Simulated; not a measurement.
# A ladder of settings on AlN(11-20)/C(110) interface (80 atoms), part 2 of 2

One fixed geometry of AlN(11-20)/C(110) interface (80 atoms) is solved on a ladder of settings. A setting counts as converged where the r.m.s. difference of forces stays under 1 % of the r.m.s. force.

Kohn-Sham DFT, PBE, PAW (set soft_2), plane waves.

The cell: 16 Al, 16 N and 48 C. The cell is under 6 Å thick along one periodic direction. The host structure and its lattice constant were typed by rule, without a check against the phase diagram. The main run has no spin polarisation.

So far. Step 3 (Cutoff 350 eV): Forces differ from the reference by 9.9 meV/Å r.m.s., 0.63 % of their size, within a tolerance of 1 %; the energy by +29 meV/atom. Step 4 (K-mesh 2×4×1): Forces differ from the reference by 79 meV/Å r.m.s., 5.0 % of their size, far over a tolerance of 1 %; the energy by -0.74 meV/atom. It took 2 min and 22 cycles; the reference's time can't be set against it, since the two runs asked for unlike analyses.

## (5) Cutoff 500 eV

A higher cutoff tests whether the basis of the reference is converged. It goes from 420 to 500 eV.

File input.yaml:

```yaml
crystal:
  lattice:
    - [10.7406, 0.0, 0.0]
    - [0.0, 5.0132, 0.0]
    - [0.0, 0.0, 22.27049]
  atoms:
    [... the 80 atom lines of step 2 ...]
kpoints:
  mp_grid: { grid: [1, 3, 1] }
hamiltonian:
  xc: pbe
scf:
  occupations: { method: gaussian, width: 0.025 }
output:
  forces: true
  populations: intrinsic
  dos:
    method: { smearing: { sigma: 0.1 } }
    de: 0.1
    projected:
      site_lists:
        Al: [Al]
        C: [32, 33, 34, 35, 36, 37, 38, 39, 40, 41, 42, 43, 44, 45, 46, 47, 48, 49, 50, 51, 52, 53, 54, 55, 56, 57, 58, 59, 60, 61, 62, 63, 64, 65, 66, 67, 68, 69, 70, 71, 72, 73, 74, 75, 76, 77, 78, 79]
        "N": ["N"]
        AlN: [0, 1, 2, 3, 4, 5, 6, 7, 8, 9, 10, 11, 12, 13, 14, 15, 16, 17, 18, 19, 20, 21, 22, 23, 24, 25, 26, 27, 28, 29, 30, 31]
  eigenvalues: true
basis:
  ecutwfc: "500 eV"
```

Started as:

```
> dft run input.yaml --threads 4 --pin off --max-ram 8192MiB --backend cpu --events-out ev --progress --plain --runs-dir out
```

Numbers of over 12 decimals in the logs are rounded to 6 here.

The program printed:

```text
[...]
Crystal: 80 atoms, lattice volume = 1199.150 Å³
Basis set: ecut = 500 eV, 30429 PW (Γ), exchange–correlation on 160×80×360 points (8 copies of the dense FFT grid, shifted against one another)
Bands: 240, of which v1, the nominal top of the filled ones, is band 160 counted from 1 (159 counted from 0)
Symmetry: 1 space group operations
[...]
k-points: 2 of 3 (time reversal used)
[...]
SCF iter   1: F=—  HF=-26769.148632 eV  |F-HF|=—  |Δ(HF+E_count)|=         —  Δρ=1.96e-2  dr2=3.80e1  ethr=1.77e-3  ⟨swp⟩=8.0  Hψ=2448  notcnv=0  defer=126
[...]
SCF iter  15: F=—  HF=-26767.607641 eV  |F-HF|=—  |Δ(HF+E_count)|=   4.93e-7  Δρ=4.02e-6  dr2=2.59e-7  ethr=3.89e-10  ⟨swp⟩=3.0  Hψ=652  notcnv=0  defer=142
SCF iter  16: F=-26767.607641 eV  HF=-26767.607641 eV  |F-HF|=3.00e-8  |Δ(HF+E_count)|=   1.85e-7  Δρ=2.45e-6  dr2=9.11e-8  ethr=3.13e-11  ⟨swp⟩=33.0  Hψ=4558  notcnv=0
SCF 1 converged in 16 iterations: F = -26767.607641 eV  dr2 = 9.11e-8
[...]
SCF converged after 16 iterations
Free energy (F): -26767.607641 eV
[...]
Internal energy: -26767.601449 eV  (E = F + TS)
E sigma→0 (E₀):  -26767.604545 eV
Entropy (-TS):   -0.006192 eV (-0.077 meV/atom)
Fermi energy:    3.121080 eV
[...]
Σ components = -26767.607641   (vs F -26767.607641, Δ=0.00e0)
--- Forces (eV/Å), atoms counted from 1 ---
  atom   1  Al    -2.26500178    -1.38874617     0.97293361
  atom   2  N      0.79556693     1.35099071    -0.71580110
  atom   3  Al     1.54183259    -1.39015719     0.96285973
  atom   4  N     -0.15295434     1.06834958    -0.58853046
[...]
atom  80  C     -4.06081292     0.89897668    -1.01341665
  max |Σ_I F_I| component: 3.94e-5 eV/Å
--- Band table (eV) ---
[...]
--- intrinsic populations: 80 sites ---
  site symbol       q [e]
     0     Al      1.8814
     1      N      6.0612
     2     Al      1.8780
[...]
79      C      4.0245
  spilling = 0.000000 (of n_electrons = 320.000000)
```

Elapsed: 51 s, on 4 threads of Arm Neoverse V2, shared host; peak memory 3.1 GiB.

Forces differ from the reference by 0.87 meV/Å r.m.s., 0.055 % of their size, well within a tolerance of 1 %; the energy by -2.9 meV/atom.

## (6) Γ point alone

Γ alone is the cheapest sampling; it is sound only if the cell is large enough.

Changes to input.yaml since step 5:

```diff
@@ -8,3 +8,3 @@
 kpoints:
-  mp_grid: { grid: [1, 3, 1] }
+  mp_grid: { grid: [1, 1, 1] }
 hamiltonian:
@@ -17,3 +17,3 @@
   dos:
-    method: { smearing: { sigma: 0.1 } }
+    method: { smearing: { sigma: 0.15 } }
     de: 0.1
@@ -26,3 +26 @@
   eigenvalues: true
-basis:
-  ecutwfc: "500 eV"
```

The program printed:

```text
[...]
Crystal: 80 atoms, lattice volume = 1199.150 Å³
Basis set: ecut = 420 eV, 23489 PW (Γ), exchange–correlation on 144×72×300 points (8 copies of the dense FFT grid, shifted against one another)
Bands: 240, of which v1, the nominal top of the filled ones, is band 160 counted from 1 (159 counted from 0)
Symmetry: 1 space group operations
[...]
k-points: 1
[...]
SCF iter   1: F=—  HF=-26757.555615 eV  |F-HF|=—  |Δ(HF+E_count)|=         —  Δρ=2.85e-2  dr2=6.90e1  ethr=1.77e-3  ⟨swp⟩=8.0  Hψ=1239  notcnv=0  defer=64
[...]
SCF iter  22: F=-26755.346346 eV  HF=-26755.346346 eV  |F-HF|=6.82e-9  |Δ(HF+E_count)|=   1.70e-8  Δρ=2.05e-6  dr2=7.94e-8  ethr=3.13e-11  ⟨swp⟩=28.0  Hψ=2118  notcnv=0
SCF 1 converged in 22 iterations: F = -26755.346346 eV  dr2 = 7.94e-8
[...]
SCF converged after 22 iterations
Free energy (F): -26755.346346 eV
[...]
Internal energy: -26755.327140 eV  (E = F + TS)
E sigma→0 (E₀):  -26755.336743 eV
Entropy (-TS):   -0.019207 eV (-0.240 meV/atom)
Fermi energy:    3.019881 eV
[...]
--- Forces (eV/Å), atoms counted from 1 ---
  atom   1  Al    -2.16004861    -1.46722221     0.65107024
  atom   2  N      0.69259731     1.40074125    -0.60278677
  atom   3  Al     1.46384631    -1.50796837     0.65216269
  atom   4  N     -0.07098597     1.12886441    -0.45940404
  atom   5  Al     0.11993370    -0.17589507    -0.93349187
  atom   6  N      0.42318772    -0.49241439    -0.05683984
  atom   7  Al    -0.84634332     0.57611490    -0.94614228
  atom   8  N     -0.09238152     0.26749409     0.92245837
  atom   9  Al     0.10955184    -0.88888442     0.81250664
  atom  10  N     -0.06214146    -0.37893104     0.10593425
  atom  11  Al    -0.01159094     0.29412904     0.47911053
  atom  12  N     -0.36668043    -0.33247047    -0.93875850
  atom  13  Al     0.48732582    -0.83005135    -0.10702607
  atom  14  N     -0.78315653     2.00480821    -1.84744993
[...]
atom  79  C      3.97894131    -0.40577519    -1.59215459
  atom  80  C     -3.87448157     0.78850835    -0.87451538
  max |Σ_I F_I| component: 1.64e-4 eV/Å
--- Band table (eV) ---
[...]
--- intrinsic populations: 80 sites ---
  site symbol       q [e]
     0     Al      1.9453
     1      N      6.0173
     2     Al      1.9401
[...]
79      C      4.0260
  spilling = 0.000000 (of n_electrons = 320.000000)
```

It took 14 s on 4 threads; peak memory 1.2 GiB; 54 s of CPU time.

Forces differ from the reference by 256 meV/Å r.m.s., 16 % of their size, far over a tolerance of 1 %; the energy by +150 meV/atom. The setting is coarser than the default on purpose.

## (7) The ladder side by side

Differences are against the plane-wave reference (Kohn-Sham DFT, PBE, PAW (set soft_2), plane waves), whose r.m.s. force component is 1.58 eV/Å. Energies are set beside the reference only for runs with its functional, potentials and electron count. Times are for 4 threads of Arm Neoverse V2, shared host. The reference's time includes ELF and grids, which some other runs skip.

```csv
run,"Δ force, r.m.s. (meV/Å)",share of r.m.s. force (%),Δ energy (meV/atom),cycles,time,host memory (GiB)
reference,-,-,-,17,48 s,2.5
cutoff 350 eV,9.88,0.627,28.9,16,32 s,2.0
k-mesh 2×4×1,79.0,5.01,-0.742,22,2 min,4.4
cutoff 500 eV,0.867,0.055,-2.86,16,51 s,3.1
Γ point alone,256,16.3,150,22,14 s,1.2
```

## (8) The reference in detail

With the settings judged, the reference run is read for its physics.

Length of the force by element:

```csv
element,coordination,atoms,mean length of the force (eV/Å),spread,least,most
Al,all,16,1.48,0.760,0.469,2.83
C,all,48,3.02,1.29,0.305,5.07
N,all,16,1.26,0.712,0.365,3.23
```

Löwdin charges by element (they lack the spilled electrons, 0.029 e an atom on average):

```csv
element,coordination,atoms,mean charge (e),spread,least,most
Al,all,16,1.09,0.0298,1.02,1.14
C,all,48,0.0075,0.0738,-0.280,0.127
N,all,16,-0.967,0.102,-1.06,-0.782
```

By region:

```csv
region,atoms,mean length of the force (eV/Å)
AlN,32,1.37
C,48,3.02
```

States in the cell by windows of 1 eV, zero at the Fermi level; the larger projections on atomic orbitals stand beside the total:

```csv
from (eV),to (eV),total,AlN,C p,N p,Al p,C s
-10,-9,6.7,0.2,4.6,0.1,0.0,1.9
-9,-8,11.4,0.4,9.0,0.2,0.1,1.9
-8,-7,17.8,2.7,13.1,1.7,0.5,1.8
-7,-6,26.3,12.6,12.4,8.2,2.0,1.2
-6,-5,33.1,13.8,17.4,9.2,2.1,1.7
-5,-4,28.7,11.6,16.2,8.5,1.8,0.8
-4,-3,29.8,19.2,9.9,15.3,2.8,0.4
-3,-2,28.4,20.7,7.0,18.1,2.2,0.3
-2,-1,17.6,10.5,6.3,9.0,1.1,0.5
-1,0,16.6,1.8,13.0,1.3,0.4,1.6
0,1,16.9,2.6,12.1,1.5,0.5,1.9
1,2,12.0,8.0,3.2,2.0,3.9,0.6
2,3,3.4,0.9,2.2,0.4,0.3,0.3
3,4,2.1,1.6,0.1,0.2,1.0,0.0
4,5,14.8,10.1,1.1,1.4,6.0,0.6
```

The curve was stored every 0.100 eV, coarse against its broadening of 0.08 eV, so these counts are rough.

Between -21 and -10 eV lie 103 more states.

The levels nearest the highest filled one (over half full), pooled over k-points and spins:

```csv
level less the highest filled one (eV),occupation
-0.327,2
-0.203,2
-0.186,2
-0.138,2
-0.0082,1.96
0,1.88
0.046,0.29
0.0904,0
0.110,0
0.195,0
0.206,0
0.393,0
```

Planar average of the electrostatic potential energy along the normal, with the Fermi level as zero, after a running mean with a triangular window 4 Å wide at its base:

```csv
height (Å),potential energy (eV)
0.0,4.83
0.6,4.69
1.3,4.51
1.9,4.36
2.5,4.20
3.1,3.98
3.9,3.21
4.5,1.75
5.0,-0.26
5.6,-2.51
6.4,-4.49
7.0,-5.14
7.6,-5.51
8.2,-5.40
8.9,-5.58
9.5,-5.42
10.1,-4.96
10.7,-4.94
11.4,-5.38
12.0,-7.11
12.6,-9.05
13.2,-10.38
14.0,-11.45
14.6,-11.23
15.1,-11.06
15.7,-9.19
16.5,-5.69
17.1,-1.31
17.7,2.17
18.3,4.55
19.0,5.48
19.6,5.45
20.2,5.33
20.8,5.19
21.5,5.01
22.1,4.87
```

ELF in the cb plane at fractional x = 0.001, with atoms of Al and N and C within 0.2 Å of it. It is the smooth field of the valence electrons, not physical close to the nuclei.

Ten even steps from '0' (0.00) to '9' (0.87), each cell a mean:
```
00000000000134410003444100014431000148962014
00000000000135776542111356521100233467874236
00000000000136899974102699962002676663155346
00000000000246898887314898985224764466674236
00000000001247982498426961697435531158972125
00000000001247995698427974798434410026751014
00000000000246899986215898886223310037862014
00000000000123566542112455532112221258984125
00000000000001121111332111112322344465456346
00000000000001111123564211135643234564256346
00000000000012331246777510268864111258974126
00000000000023310047888510169974100037862014
00000000000124201026777400048873000026741003
```
Columns run along c (16.0 Å, from fractional 0.00 to 0.72 of the cell), rows up along b (5.0 Å). Atoms in or near the plane, at fractional coordinates: Al at (0.27, 0.00), N at (0.27, 0.62), Al at (0.41, 0.00), N at (0.41, 0.61), C at (0.62, 0.28), C at (0.61, 0.78).

Valence density in the cb plane at fractional x = 0.001, with atoms of Al and N and C within 0.2 Å of it. It is the smooth field of the valence electrons, not physical close to the nuclei.

Ten steps, logarithmic in the rise over the least value, from '0' (0.0 e/Å³) to '9' (3.5 e/Å³), each cell a mean:
```
00000000000012222233433322233332223357764345
00000000000012344443323344433222234568875446
00000000000012466654223466643222344578876556
00000000000013579875334689864322344568875456
00000000000013689985435799975333333457764345
00000000000013689975435799975333332356654335
00000000000012467764334577754333322356764335
00000000000001244443333444443333333457875446
00000000000001122333333333333333334568876556
00000000000001122334444332334443334568876556
00000000000001223344555433345553333467875446
00000000000001222345565432345553222356764335
00000000000011222234555422245543222346654334
```
Columns run along c (16.0 Å, from fractional 0.00 to 0.72 of the cell), rows up along b (5.0 Å). Atoms in or near the plane, at fractional coordinates: Al at (0.27, 0.00), N at (0.27, 0.62), Al at (0.41, 0.00), N at (0.41, 0.61), C at (0.62, 0.28), C at (0.61, 0.78).

Mean Löwdin charges: Al +1.09, C +0.01, N -0.97 e (they miss 0.72 % of the electrons, so they add up to more than the cell's charge). Within 0.4 eV of the Fermi level the largest share is C p (77 % of the projected weight). The potential slopes across the vacuum by 0.24 eV/Å: the slab bears a dipole, and with periodic images along the normal there is no flat vacuum level to read.

## (9) Local order

Bonds and neighbours are counted at the geometry of the runs.

Normalised to the volume that the atoms fill. Pair distribution functions g(r), in bins of 0.2 Å:

```csv
r (Å),total,C-C,C-Al,C-N,Al-Al,Al-N,N-N
1.40,0.23,0.64,0.00,0.00,0.00,0.00,0.00
1.60,2.69,7.46,0.00,0.00,0.00,0.00,0.00
1.80,0.69,0.00,0.00,0.00,0.00,8.60,0.00
2.00,0.76,0.00,0.34,0.34,0.00,7.50,0.00
2.20,0.07,0.00,0.15,0.15,0.00,0.00,0.00
2.40,0.69,1.84,0.13,0.00,0.00,0.00,0.00
2.60,2.21,5.95,0.05,0.21,0.00,0.00,0.00
2.80,0.14,0.19,0.13,0.17,0.00,0.00,0.00
3.00,2.82,5.15,0.23,0.27,9.20,0.88,10.10
3.20,0.63,0.00,0.24,0.14,6.35,0.84,5.50
3.40,0.16,0.02,0.42,0.24,0.00,0.00,0.00
3.60,1.34,1.71,0.24,0.37,0.00,7.27,0.00
3.80,0.82,1.85,0.19,0.36,0.00,0.22,0.00
4.00,0.45,0.90,0.26,0.26,0.00,0.00,0.00
4.20,0.18,0.04,0.37,0.31,0.00,0.00,0.00
4.40,2.18,4.01,0.49,0.27,3.46,3.44,3.45
4.60,1.00,2.27,0.29,0.47,0.00,0.00,0.00
4.80,0.49,0.03,0.32,0.36,0.00,3.99,0.00
5.00,0.78,1.28,0.45,0.45,1.31,0.00,1.31
5.20,0.83,1.80,0.40,0.33,0.00,0.00,0.07
5.40,0.77,0.40,0.39,0.49,5.17,0.00,5.10
5.60,0.95,1.66,0.60,0.40,0.00,1.34,0.00
5.80,0.95,0.93,0.51,0.60,2.27,2.06,2.10
6.00,0.40,0.04,0.47,0.49,1.53,0.32,1.71
6.20,0.60,0.60,0.47,0.43,0.86,1.29,0.86
6.40,0.88,1.26,0.50,0.57,0.00,2.12,0.00
6.60,1.06,1.91,0.50,0.60,0.00,1.35,0.00
6.80,0.95,1.76,0.63,0.58,0.04,0.20,0.35
```

Local excerpt of 11 atoms (numbers count through the whole input) about C55, which bears the longest force; x, y, z are measured from there.

```csv
atom,x,y,z,distance (Å),Löwdin charge (e),Fx,Fy,Fz (eV/Å)
C55,0.00,0.00,0.00,0.00,-0.02,4.85,-0.23,-1.48
C56,0.91,1.23,0.00,1.53,0.01,-4.16,0.05,-1.50
C54,-0.87,0.00,-1.28,1.55,0.05,-1.37,-0.80,1.32
C64,0.94,-1.29,-0.02,1.60,-0.01,-4.68,0.04,-1.39
C63,0.04,2.50,0.00,2.50,0.01,3.86,0.32,-1.67
C69,-1.78,1.23,-1.26,2.51,0.05,0.95,0.03,1.24
C63,0.04,-2.52,0.00,2.52,0.01,3.86,0.32,-1.67
C77,-1.76,-1.29,-1.28,2.53,0.06,0.52,0.56,1.36
C53,1.78,1.25,-1.28,2.53,0.05,2.40,-0.94,1.83
C51,-0.01,0.01,-2.56,2.56,0.05,1.83,-0.83,-0.96
C61,1.80,-1.29,-1.30,2.57,0.04,1.71,0.87,1.77
```

## (10) What came out

```
free energy per atom        : -334.5922 eV/atom
r.m.s. force component      : 1.575 eV/Å
wall time of the 5 DFT runs : 4.4 min
```

In words: Tightening the reference moves its forces by 0.055 % with a cutoff of 500 eV and 5.0 % with the k-mesh 2×4×1, so it isn't converged in k-sampling. Of the other numerical variants, cutoff 350 eV (0.63 %) stays within 1 % of the reference; Γ point alone (16 %) lies over 1 %.

Counting bands leaves a spacing of only 0.046 eV (on the run's k-points), which the smearing bridges: 3 levels are partly filled by over 2 %, so a gap, if any, is small at this level.

**Limits.** The geometry was built by rule, was displaced at random and isn't relaxed at this level: its force components are 1.6 eV/Å r.m.s. The slab bears a dipole and has periodic images along its normal, so a spurious field crosses the vacuum.

[Logs are printed without paths, hosts, clocks, repeated set-up lines and the standing remarks that a program may print on its own settings, such as how far it seeks lower states.]

[Hosts, paths, dates, database ids (printed as entryN), source tags and the programs' standing remarks are cut or masked in the printed files.]
